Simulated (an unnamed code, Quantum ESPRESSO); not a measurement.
# W(110), 5 layers: vacuum level and surface dipole, part 3 of 5

Wanted: work functions and the surface dipole of W(110), 5 layers at several levels, with their cost.

Quantum ESPRESSO 7.5; plane-wave DFT, PBE, GBRV ultrasoft pseudopotentials; geometry and cross-check by the unnamed code with PAW datasets.

So far. Step 4 (Electrostatic potential): The vacuum is flat to 0.7 meV/Å, so its level is well defined. Inside the slab the curve depends on the local part of the pseudopotentials; only the vacuum level has a meaning of its own. Step 5 (Macroscopic average): Where the running mean is not flat inside, average.x's window, rounded to the grid, doesn't match the spacings there.

**6. Valence density**

The density shows how far the electrons spill into the vacuum.

rho.in

```
&inputpp
  prefix = 'scf'
  outdir = './out'
  filplot = 'rho.dat'
  plot_num = 0
/
```

Started as:

```
$ OMP_NUM_THREADS=1 mpirun -n 4 pp.x -in rho.in > rho.out
```

Output:

```text
[banner, memory and clock lines left out]
Program POST-PROC v.7.5 starts

          URL

     ./out/scf.save/

     IMPORTANT: XC functional enforced from input :
     Exchange-correlation= PBE
                           (   1   4   3   4   0   0   0)
     Any further DFT definition will be discarded
     Please, verify this is what you really want

     negative rho (up, down):  3.304E-01 0.000E+00

     Calling punch_plot, plot_num =   0
     Writing data to file  rho.dat
     Message from routine chdens:
     namelist plot not found or invalid, exiting
```

This step gave:

```
electrons by integration : 70.00 e
```

The valence density, planar mean oscillates, so the rows of the table below give means over windows of 2.19 Å about each position, cut where the curve ends. Its maxima inside the range that stand out by 2 % of the span (Å: e/Å³): 7.9: 1.41, 8.2: 1.43, 10.0: 1.41, 10.4: 1.41, 12.2: 1.41, 12.7: 1.41, 14.5: 1.41, 14.9: 1.41, 16.7: 1.43, 17.1: 1.41. Its minima: 8.0: 1.38, 9.1: 0.372, 10.2: 1.38, 11.3: 0.334, 12.5: 1.37, 13.6: 0.334, 14.8: 1.38, 15.8: 0.372, 17.0: 1.38.

Mean over planes. The valence density, planar mean by z; means over each step:

```tsv
z (Å)	valence density, planar mean (e/Å³)
3.29	6.8e-5
5.48	0.0136
7.67	0.826
9.86	0.902
12.05	0.884
14.24	0.879
16.43	0.904
18.62	0.116
20.81	5.4e-4
23.00	2.9e-6
```

Valence density in the ca plane at fractional y = 0.000, with atoms of W within 0.2 Å of it. It is the smooth field of the valence electrons, not physical close to the nuclei.

Ten even steps from '0' (-1.1 e/Å³) to '9' (4.9 e/Å³), each cell a mean:
```
11237988322222225979422222224979622111111111
11224775222222223686322222223587322111111111
11222332222222222332222222222233222111111111
11222222222222222222222222222222222111111111
11222222222222222222222222222222222111111111
11223553222222223454222222222454322111111111
11226997322222224998422222223899522111111111
11238429422222226809522222224907722111111111
```
Columns run along c (16.0 Å, from fractional 0.24 to 0.88 of the cell), rows up along a (2.7 Å). Atoms in or near the plane, at fractional coordinates: W at (0.32, 0.00), W at (0.50, 0.00), W at (0.68, 0.00).

The density integrates to 70.000 electrons, as the 70 of the input ask.

**7. Projections on atomic orbitals**

Projections on atomic orbitals tell which layers and orbitals hold the states near the zero of energy.

pdos.in

```
&projwfc
  prefix = 'scf'
  outdir = './out'
  filpdos = 'pdos'
  Emin = -0.348
  Emax = 11.652
  DeltaE = 0.1
  ngauss = 0
  degauss = 0.01
/
```

Started as:

```
$ OMP_NUM_THREADS=1 mpirun -n 4 projwfc.x -in pdos.in > pdos.out
```

Output:

```text
[banner, memory and clock lines left out]
Program PROJWFC v.7.5 starts

          URL

     ./out/scf.save/

     IMPORTANT: XC functional enforced from input :
     Exchange-correlation= PBE
                           (   1   4   3   4   0   0   0)
     Any further DFT definition will be discarded
     Please, verify this is what you really want

     negative rho (up, down):  3.304E-01 0.000E+00

     Gaussian broadening (read from input): ngauss,degauss=   0    0.010000

     Calling projwave ....
     one sub-group per band group will be used

     linear algebra parallelized on   4 procs

  Problem Sizes
  natomwfc =           65
  nx       =           33
  nbnd     =           42
  nkstot   =           31
  npwx     =         1381
  nkb      =          130

     Atomic states used for projection
     (read from pseudopotential files):

     state #   1: atom   1 (W  ), wfc  1 (l=0 m= 1)
     state #   2: atom   1 (W  ), wfc  2 (l=1 m= 1)
     state #   3: atom   1 (W  ), wfc  2 (l=1 m= 2)
     state #   4: atom   1 (W  ), wfc  2 (l=1 m= 3)
     state #   5: atom   1 (W  ), wfc  3 (l=2 m= 1)
     state #   6: atom   1 (W  ), wfc  3 (l=2 m= 2)
     state #   7: atom   1 (W  ), wfc  3 (l=2 m= 3)
     state #   8: atom   1 (W  ), wfc  3 (l=2 m= 4)
     state #   9: atom   1 (W  ), wfc  3 (l=2 m= 5)
     state #  10: atom   1 (W  ), wfc  4 (l=0 m= 1)
     state #  11: atom   1 (W  ), wfc  5 (l=1 m= 1)
     state #  12: atom   1 (W  ), wfc  5 (l=1 m= 2)
     state #  13: atom   1 (W  ), wfc  5 (l=1 m= 3)
     state #  14: atom   2 (W  ), wfc  1 (l=0 m= 1)
     state #  15: atom   2 (W  ), wfc  2 (l=1 m= 1)
     state #  16: atom   2 (W  ), wfc  2 (l=1 m= 2)
     state #  17: atom   2 (W  ), wfc  2 (l=1 m= 3)
     state #  18: atom   2 (W  ), wfc  3 (l=2 m= 1)
     state #  19: atom   2 (W  ), wfc  3 (l=2 m= 2)
     state #  20: atom   2 (W  ), wfc  3 (l=2 m= 3)
     state #  21: atom   2 (W  ), wfc  3 (l=2 m= 4)
     state #  22: atom   2 (W  ), wfc  3 (l=2 m= 5)
     state #  23: atom   2 (W  ), wfc  4 (l=0 m= 1)
     state #  24: atom   2 (W  ), wfc  5 (l=1 m= 1)
     state #  25: atom   2 (W  ), wfc  5 (l=1 m= 2)
     state #  26: atom   2 (W  ), wfc  5 (l=1 m= 3)
     state #  27: atom   3 (W  ), wfc  1 (l=0 m= 1)
     state #  28: atom   3 (W  ), wfc  2 (l=1 m= 1)
     state #  29: atom   3 (W  ), wfc  2 (l=1 m= 2)
     state #  30: atom   3 (W  ), wfc  2 (l=1 m= 3)
     state #  31: atom   3 (W  ), wfc  3 (l=2 m= 1)
     state #  32: atom   3 (W  ), wfc  3 (l=2 m= 2)
     state #  33: atom   3 (W  ), wfc  3 (l=2 m= 3)
     state #  34: atom   3 (W  ), wfc  3 (l=2 m= 4)
     state #  35: atom   3 (W  ), wfc  3 (l=2 m= 5)
     state #  36: atom   3 (W  ), wfc  4 (l=0 m= 1)
     state #  37: atom   3 (W  ), wfc  5 (l=1 m= 1)
     state #  38: atom   3 (W  ), wfc  5 (l=1 m= 2)
     state #  39: atom   3 (W  ), wfc  5 (l=1 m= 3)
     state #  40: atom   4 (W  ), wfc  1 (l=0 m= 1)
     state #  41: atom   4 (W  ), wfc  2 (l=1 m= 1)
     state #  42: atom   4 (W  ), wfc  2 (l=1 m= 2)
     state #  43: atom   4 (W  ), wfc  2 (l=1 m= 3)
     state #  44: atom   4 (W  ), wfc  3 (l=2 m= 1)
     state #  45: atom   4 (W  ), wfc  3 (l=2 m= 2)
     state #  46: atom   4 (W  ), wfc  3 (l=2 m= 3)
     state #  47: atom   4 (W  ), wfc  3 (l=2 m= 4)
     state #  48: atom   4 (W  ), wfc  3 (l=2 m= 5)
     state #  49: atom   4 (W  ), wfc  4 (l=0 m= 1)
     state #  50: atom   4 (W  ), wfc  5 (l=1 m= 1)
     state #  51: atom   4 (W  ), wfc  5 (l=1 m= 2)
     state #  52: atom   4 (W  ), wfc  5 (l=1 m= 3)
     state #  53: atom   5 (W  ), wfc  1 (l=0 m= 1)
     state #  54: atom   5 (W  ), wfc  2 (l=1 m= 1)
     state #  55: atom   5 (W  ), wfc  2 (l=1 m= 2)
     state #  56: atom   5 (W  ), wfc  2 (l=1 m= 3)
     state #  57: atom   5 (W  ), wfc  3 (l=2 m= 1)
     state #  58: atom   5 (W  ), wfc  3 (l=2 m= 2)
     state #  59: atom   5 (W  ), wfc  3 (l=2 m= 3)
     state #  60: atom   5 (W  ), wfc  3 (l=2 m= 4)
     state #  61: atom   5 (W  ), wfc  3 (l=2 m= 5)
     state #  62: atom   5 (W  ), wfc  4 (l=0 m= 1)
     state #  63: atom   5 (W  ), wfc  5 (l=1 m= 1)
     state #  64: atom   5 (W  ), wfc  5 (l=1 m= 2)
     state #  65: atom   5 (W  ), wfc  5 (l=1 m= 3)

[... projections of each state ...]
Lowdin Charges:

     Atom #   1: total charge =  13.9808, s =  2.4009,
     Atom #   1: total charge =  13.9808, p =  6.9410, pz=  2.2478, px=  2.3498, py=  2.3434,
     Atom #   1: total charge =  13.9808, d =  4.6389, dz2=  0.8412, dxz=  0.8160, dyz=  1.0191, dx2-y2=  0.8504, dxy=  1.1122,
     Atom #   2: total charge =  13.9889, s =  2.3000,
     Atom #   2: total charge =  13.9889, p =  7.0375, pz=  2.3552, px=  2.3346, py=  2.3476,
     Atom #   2: total charge =  13.9889, d =  4.6515, dz2=  0.9889, dxz=  0.7500, dyz=  1.0555, dx2-y2=  0.8123, dxy=  1.0449,
     Atom #   3: total charge =  13.9964, s =  2.3008,
     Atom #   3: total charge =  13.9964, p =  7.0258, pz=  2.3417, px=  2.3412, py=  2.3429,
     Atom #   3: total charge =  13.9964, d =  4.6697, dz2=  0.9807, dxz=  0.7449, dyz=  1.0735, dx2-y2=  0.8294, dxy=  1.0412,
     Atom #   4: total charge =  13.9889, s =  2.3000,
     Atom #   4: total charge =  13.9889, p =  7.0375, pz=  2.3552, px=  2.3346, py=  2.3476,
     Atom #   4: total charge =  13.9889, d =  4.6515, dz2=  0.9889, dxz=  0.7500, dyz=  1.0555, dx2-y2=  0.8123, dxy=  1.0449,
     Atom #   5: total charge =  13.9808, s =  2.4009,
     Atom #   5: total charge =  13.9808, p =  6.9410, pz=  2.2478, px=  2.3498, py=  2.3434,
     Atom #   5: total charge =  13.9808, d =  4.6389, dz2=  0.8412, dxz=  0.8160, dyz=  1.0191, dx2-y2=  0.8504, dxy=  1.1122,
     Spilling Parameter:   0.0009
```

Read from the output:

* spilling of the projection: 9.00e-4

Projected DOS an atom over height of the atomic layer and energy from the Fermi level. Columns are the atomic layers from the bottom up.

Values in states/eV, 22 rows by 5 columns, each cell a mean:
```
0.94 0.91 0.84 0.91 0.94
0.96 0.72 0.72 0.72 0.96
1.05 0.69 0.86 0.69 1.05
1.33 0.47 0.47 0.47 1.33
0.96 0.23 0.28 0.23 0.96
0.91 0.34 0.37 0.34 0.91
1.77 0.84 0.86 0.84 1.77
1.59 1.09 1.40 1.09 1.59
0.96 1.03 1.22 1.03 0.96
1.26 1.27 1.32 1.27 1.26
1.26 1.70 1.53 1.70 1.26
0.73 1.26 1.44 1.26 0.73
0.36 0.52 0.38 0.52 0.36
0.90 1.12 0.89 1.12 0.90
0.72 1.02 0.77 1.02 0.72
0.55 1.09 0.93 1.09 0.55
0.36 0.72 0.77 0.72 0.36
0.25 0.54 0.61 0.54 0.25
0.14 0.23 0.23 0.23 0.14
0.09 0.19 0.21 0.19 0.09
0.06 0.12 0.11 0.12 0.06
0.06 0.10 0.09 0.10 0.06
```
Columns: height of the atomic layer (Å) from 8.01 to 16.9; rows upwards: energy from the Fermi level (eV) from -8.00 to 1.40.

The atomic orbitals miss 0.1 % of the occupied states; for empty states the projections can miss much more.

**8. Ground state: open boundaries by the effective screening medium**

The effective screening medium with bc1 puts vacuum on both sides and removes the images along the normal. The slab must sit about z = 0, symmetry is kept, and the .esm1 file holds the planar potential.

esm.in

```
&control
  prefix = 'esm'
  outdir = './out'
  pseudo_dir = './pseudo'
  calculation = 'scf'
  tprnfor = .true.
/
&system
  ibrav = 0
  nat = 5
  ntyp = 1
  ecutwfc = 40
  ecutrho = 200
  occupations = 'smearing'
  smearing = 'mv'
  degauss = 0.02
  assume_isolated = 'esm'
  esm_bc = 'bc1'
/
&electrons
  conv_thr = 1e-07
  mixing_beta = 0.4
  electron_maxstep = 120
  mixing_mode = 'local-TF'
/
ATOMIC_SPECIES
  W   183.8400  w_pbe_v1.2.uspp.F.UPF
CELL_PARAMETERS angstrom
  2.23445742850000 -1.58000000000000 0.00000000000000
  2.23445742850000 1.58000000000000 0.00000000000000
  0.00000000000000 0.00000000000000 24.93782971420000
ATOMIC_POSITIONS crystal
  W   -0.000000000000 0.000000000000 -0.178850307092
  W   0.500000000000 0.500000000000 -0.091087756639
  W   0.000000000000 0.000000000000 0.000000000088
  W   0.500000000000 0.500000000000 0.091087711192
  W   0.000000000000 -0.000000000000 0.178850307092
K_POINTS automatic
  10 10 1 0 0 0
```

Started as:

```
$ OMP_NUM_THREADS=1 mpirun -n 4 pw.x -nk 4 -in esm.in > esm.out
```

Output:

```text
[banner, memory and clock lines left out]
Program PWSCF v.7.5 starts
[citation notice left out]

[...]
Message from routine setup:
[...]
bravais-lattice index     =            0
     lattice parameter (alat)  =       5.1715  a.u.
     unit-cell volume          =    1188.2681 (a.u.)^3
     number of atoms/cell      =            5
     number of atomic types    =            1
     number of electrons       =        70.00
     number of Kohn-Sham states=           42
     kinetic-energy cutoff     =      40.0000  Ry
     charge density cutoff     =     200.0000  Ry
     scf convergence threshold =      1.0E-07
     mixing beta               =       0.4000
     number of iterations used =            8  local-TF  mixing
     Exchange-correlation= SLA  PW   PBE  PBE
                           (   1   4   3   4   0   0   0)

     Effective Screening Medium Method
     Boundary Conditions: Vacuum-Slab-Vacuum
     total charge in unit cell        =   0.0000
     grid points for fit at edges     =        4

[...]
PseudoPot. # 1 for W  read from file:
     ./pseudo/w_pbe_v1.2.uspp.F.UPF
     Pseudo is Ultrasoft + core correction, Zval = 14.0
     Generated by new atomic code, or converted to UPF format
     Using radial grid of  923 points,  8 beta functions with:
                l(1) =   0
                l(2) =   0
                l(3) =   0
                l(4) =   1
                l(5) =   1
                l(6) =   2
                l(7) =   2
                l(8) =   3
     Q(r) pseudized with  6 coefficients,  rinner =    1.350   1.350   1.350
                                                       1.350   1.350   1.350
                                                       1.350

     atomic species   valence    mass     pseudopotential
     W                14.00   183.84000     W ( 1.00)

      8 Sym. Ops., with inversion, found

[...]
number of k points=    31  Marzari-Vanderbilt smearing, width (Ry)=  0.0200
[...]
Dense  grid:    56799 G-vectors     FFT dimensions: (  24,  24, 216)

     Smooth grid:    40549 G-vectors     FFT dimensions: (  24,  24, 192)

     Initial potential from superposition of free atoms

     starting charge      69.4983, renormalised to      70.0000

     negative rho (up, down):  3.179E-01 0.000E+00
     Starting wfcs are   65 randomized atomic wfcs

     Self-consistent Calculation

     iteration #  1     ecut=    40.00 Ry     beta= 0.40
     Davidson diagonalization with overlap
     ethr =  1.00E-02,  avg # of iterations =  1.7

     Threshold (ethr) on eigenvalues was too large:
     Diagonalizing with lowered threshold

     Davidson diagonalization with overlap
     ethr =  6.92E-04,  avg # of iterations =  5.4

     negative rho (up, down):  3.174E-01 0.000E+00

     total energy              =    -795.51879682 Ry
     estimated scf accuracy    <       0.69293508 Ry

     iteration #  2     ecut=    40.00 Ry     beta= 0.40
[...]
negative rho (up, down):  3.185E-01 0.000E+00

[...]
total energy              =    -795.41339570 Ry
     estimated scf accuracy    <       0.36939854 Ry

     iteration #  3     ecut=    40.00 Ry     beta= 0.40
[...]
negative rho (up, down):  3.253E-01 0.000E+00

[...]
total energy              =    -795.43756366 Ry
     estimated scf accuracy    <       0.02565921 Ry

     iteration #  4     ecut=    40.00 Ry     beta= 0.40
[...]
negative rho (up, down):  3.265E-01 0.000E+00

[...]
total energy              =    -795.47208512 Ry
     estimated scf accuracy    <       0.02791489 Ry

     iteration #  5     ecut=    40.00 Ry     beta= 0.40
[...]
negative rho (up, down):  3.343E-01 0.000E+00

[...]
total energy              =    -795.47284462 Ry
     estimated scf accuracy    <       0.00621598 Ry

     iteration #  6     ecut=    40.00 Ry     beta= 0.40
[...]
c_bands:  1 eigenvalues not converged
[...]
negative rho (up, down):  3.340E-01 0.000E+00

[...]
total energy              =    -795.47788698 Ry
     estimated scf accuracy    <       0.01373112 Ry

[...]
iteration # 20     ecut=    40.00 Ry     beta= 0.40
[...]
negative rho (up, down):  3.304E-01 0.000E+00

[...]
total energy              =    -795.47095414 Ry
     estimated scf accuracy    <       0.00000029 Ry

     iteration # 21     ecut=    40.00 Ry     beta= 0.40
[...]
negative rho (up, down):  3.304E-01 0.000E+00

[...]
total energy              =    -795.47093391 Ry
     estimated scf accuracy    <       0.00000027 Ry

     iteration # 22     ecut=    40.00 Ry     beta= 0.40
[...]
negative rho (up, down):  3.304E-01 0.000E+00

[...]
total energy              =    -795.47094095 Ry
     estimated scf accuracy    <       0.00000046 Ry

     iteration # 23     ecut=    40.00 Ry     beta= 0.40
[...]
negative rho (up, down):  3.304E-01 0.000E+00

[...]
End of self-consistent calculation

          k = 0.0000 0.0000 0.0000 (  5029 PWs)   bands (ev):

   -79.1261 -79.0903 -79.0420 -78.8370 -78.8368 -43.8687 -43.6467 -43.2824
   -43.0635 -42.9714 -42.9136 -42.8077 -42.7442 -42.7354 -42.7347 -42.7172
   -42.5424 -42.5369 -42.3808 -42.3806 -14.1846 -13.1437 -11.8008 -11.0588
   -11.0292  -8.3462  -7.9389  -7.2170  -6.6628  -6.5234  -6.3970  -6.2584
    -6.1184  -6.0917  -5.7150  -4.9707  -4.7625  -4.2726  -3.2354  -3.0941
    -3.0000  -2.9336

          k = 0.0612 0.0866 0.0000 (  5065 PWs)   bands (ev):

   -79.1173 -79.0832 -79.0371 -78.8313 -78.8310 -43.8364 -43.6359 -43.3200
   -43.1036 -42.9957 -42.9757 -42.8006 -42.7868 -42.7805 -42.7720 -42.7500
   -42.5895 -42.5782 -42.4227 -42.4225 -13.8349 -12.8141 -11.4724 -10.7067
   -10.6718  -8.2691  -7.8910  -7.1922  -6.9513  -6.7648  -6.5135  -6.3823
    -6.3306  -5.8547  -5.4327  -5.3852  -4.8407  -4.4002  -3.4582  -3.3608
    -3.0360  -3.0002

[...]
the Fermi energy is    -4.8286 ev

!    total energy              =    -795.47093306 Ry
     estimated scf accuracy    <       0.00000007 Ry
     smearing contrib. (-TS)   =      -0.00160553 Ry
     internal energy E=F+TS    =    -795.46932753 Ry

     The total energy is F=E-TS. E is the sum of the following terms:
     one-electron contribution =   16940.79982299 Ry
     hartree contribution      =   -8498.55635000 Ry
     xc contribution           =    -206.01721088 Ry
     ewald contribution        =   -9031.69558964 Ry

     convergence has been achieved in  23 iterations

     negative rho (up, down):  3.304E-01 0.000E+00

     Forces acting on atoms (cartesian axes, Ry/au):

     atom    1 type  1   force =     0.00000000    0.00000000    0.00025335
     atom    2 type  1   force =     0.00000000    0.00000000   -0.00035312
     atom    3 type  1   force =     0.00000000    0.00000000    0.00000000
     atom    4 type  1   force =     0.00000000    0.00000000    0.00035312
     atom    5 type  1   force =     0.00000000    0.00000000   -0.00025335

     Total force =     0.000615     Total SCF correction =     0.002432
     SCF correction compared to forces is large: reduce conv_thr to get better values

[...]
```

Numbers from this step:

```
free energy                                                    : -10822.9334 eV
Fermi energy                                                   : -4.829 eV
vacuum line at the lower end of the cell, over the Fermi level : 4.828 eV
vacuum line at the upper end of the cell, over the Fermi level : 4.829 eV
```

Electrostatic potential energy of an electron; zero at the Fermi level. The potential energy, planar mean by z:

```tsv
z (Å)	potential energy, planar mean (eV)
-12.0	4.83
-11.5	4.83
-11.0	4.83
-10.5	4.83
-10.0	4.83
-9.5	4.83
-9.0	4.83
-8.5	4.82
-8.0	4.81
-7.5	4.78
-7.0	4.67
-6.5	4.29
-6.0	3.08
-5.5	-1.01
-5.0	-9.89
-4.5	-15.2
-4.0	-11.5
-3.5	-3.93
-3.0	-7.12
-2.5	-14.8
-2.0	-14.4
-1.5	-6.31
-1.0	-3.27
-0.5	-11.2
0.0	-15.8
0.5	-11.2
1.0	-3.27
1.5	-6.31
2.0	-14.4
2.5	-14.8
3.0	-7.12
3.5	-3.93
4.0	-11.5
4.5	-15.2
5.0	-9.89
5.5	-1.01
6.0	3.08
6.5	4.29
7.0	4.67
7.5	4.78
8.0	4.81
8.5	4.82
9.0	4.83
9.5	4.83
10.0	4.83
10.5	4.83
11.0	4.83
11.5	4.83
12.0	4.83
```

The vacuum levels are read from the outermost 0.7 Å of the cell on either side.

The run needed 23 iterations to bring the estimated error under 1e-07 Ry; the largest force on any atom, held or free, is 0.01 eV/Å.

The upper level is 4.829 eV against 4.828 eV from the periodic run.

[end of part 3 of 5]

[Logs are printed without paths, hosts, clocks, repeated set-up lines and the standing remarks that a program may print on its own settings, such as how far it seeks lower states.]

[Hosts, paths, dates, database ids (printed as entryN), source tags and the programs' standing remarks are cut or masked in the printed files.]

[Maps of the electrostatic potential energy from the unnamed code leave out the sawtooth potential of an applied field or a dipole correction, so their vacuum need not be flat; planar profiles and work functions include it.]
